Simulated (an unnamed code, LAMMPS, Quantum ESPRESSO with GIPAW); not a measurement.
# From 27Al NMR to local structure in Al4B6Ca2Na4O19

The model is an aluminoborate glass of 35 atoms, Al4B6Ca2Na4O19, relaxed by DFT. Its 27Al parameters were calculated by GIPAW (PBE, shifts against aqueous Al3+), field gradients by PAW.

Simulated spectrum: 27Al fast MAS, 14.1 T (156.6 MHz), central transition to second order, lines broadened by 2 ppm; rigid lattice, with dipolar and J couplings and satellite transitions left out.

δ (ppm), intensity and a bar:
```
    103.0       0.00 
     98.4       0.00 
     93.9       0.00 
     89.4       0.13 ####
     84.9       0.28 ########
     80.3       0.66 ####################
     79.6       0.75 ######################
     75.8       0.31 #########
     71.3       0.26 ########
     66.8       0.18 #####
     62.2       0.24 #######
     57.7       0.24 #######
     53.2       0.70 #####################
     50.2       1.00 ##############################
     48.7       0.97 #############################
     44.1       0.36 ###########
     39.6       0.17 #####
     35.1       0.11 ###
     30.6       0.10 ###
     26.1       0.07 ##
     21.5       0.07 ##
     17.0       0.08 ##
     12.5       0.09 ###
      8.0       0.13 ####
      3.4       0.07 ##
     -1.1       0.05 ##
     -5.6       0.05 #
    -10.1       0.04 #
    -14.7       0.01 
    -19.2       0.01 
    -23.7       0.01 
    -28.2       0.01 
    -32.8       0.01 
    -37.3       0.01 
    -41.8       0.00 
    -46.3       0.00 
    -50.9       0.00 
    -55.0       0.00
```

Well-separated maxima, weaker and overlapping ones left out (ppm: height): 79.6: 0.75, 50.2: 1.00, 8.0: 0.13.

| line | δ_iso (ppm) | span on the shift scale (ppm) | \|C_Q\| (MHz) | η_Q |
| --- | --- | --- | --- | --- |
| 1 | 89.7 | 38.5 | 5.43 | 0.96 |
| 2 | 82.0 | 64.7 | 9.22 | 0.54 |
| 3 | 71.4 | 37.4 | 13.46 | 0.35 |
| 4 | 54.3 | 100.3 | 4.35 | 0.52 |

Which structural unit stands behind each line?

In the model: Al[4]: lines 1, 2, 3; Al[5]: line 4. The classes stand apart in shift or in quadrupolar coupling.

| atom | surroundings | further | mean bond (Å) | bridge angle (°) | δ_iso (ppm) |
| --- | --- | --- | --- | --- | --- |
| Al2 | Al[4] | next 1 Al, 3 B | 1.791 | 114 | 89.7 |
| Al4 | Al[4] | next 3 Al, 1 B (an anion bridges three) (a shared edge) | 1.772 | 113 | 82.0 |
| Al3 | Al[4] | next 2 Al, 3 B (an anion bridges three) | 1.813 | 115 | 71.4 |
| Al1 | Al[5] | next 2 Al, 3 B (an anion bridges three) (a shared edge) | 1.876 | 101 | 54.3 |

Higher coordination shields Al: the mean shift drops by 27 ppm for each further neighbour, judged on single atoms in some classes. The shares of structural units belong to this one small cell, cooled at 20 K/ps, and are not those of a real glass; strain and the lack of motion tend to raise C_Q of tetrahedral and modifier sites. The cell's shape was held, which leaves principal stresses that differ by up to 5.6 GPa. In tests on four oxide crystals this set-up gave field gradients 4 to 9 % above those of a second PAW code at oxygen, and 6 % below at Al in corundum. The response used a single k-point, (¼, ¼, ¼). In tests on three oxide cells of about 25 atoms that left errors of 1 to 3.5 ppm on Si and Al, under 1 ppm on B, Li and H and 5 to 12 ppm on O (r.m.s., against a shifted 2×2×2 mesh); other nuclei were not tested. Spans missed by up to 10 ppm on Si and Al and by tens of ppm on O, so none are given for anions. The reference line of 27Al has a scatter of 4.1 ppm.

Measured cost of this study's runs, whether or not they are used above (PBE, Na4Ca2Al4B6O19, 35 atoms), on shared hosts:

| program | run | k-mesh | cutoff | hardware | wall time |
| --- | --- | --- | --- | --- | --- |
| unnamed code | SCF and fields at the nuclei | 2×2×2 | 420 eV | 2 threads of Intel Xeon at 2.30GHz | 17 s |

Each time is that of one step. Some steps read the files of earlier runs, which need not all be listed here.

[Logs are printed without paths, hosts, clocks, repeated set-up lines and the standing remarks that a program may print on its own settings, such as how far it seeks lower states.]

[Hosts, paths, dates, database ids (printed as entryN), source tags and the programs' standing remarks are cut or masked in the printed files.]

[Where a shifted k mesh is named, it is that of the shielding runs; field gradients and relaxations by the unnamed code can have run on the unshifted mesh.]

[This study's Quantum ESPRESSO runs used a patched development version (8.0dev).]
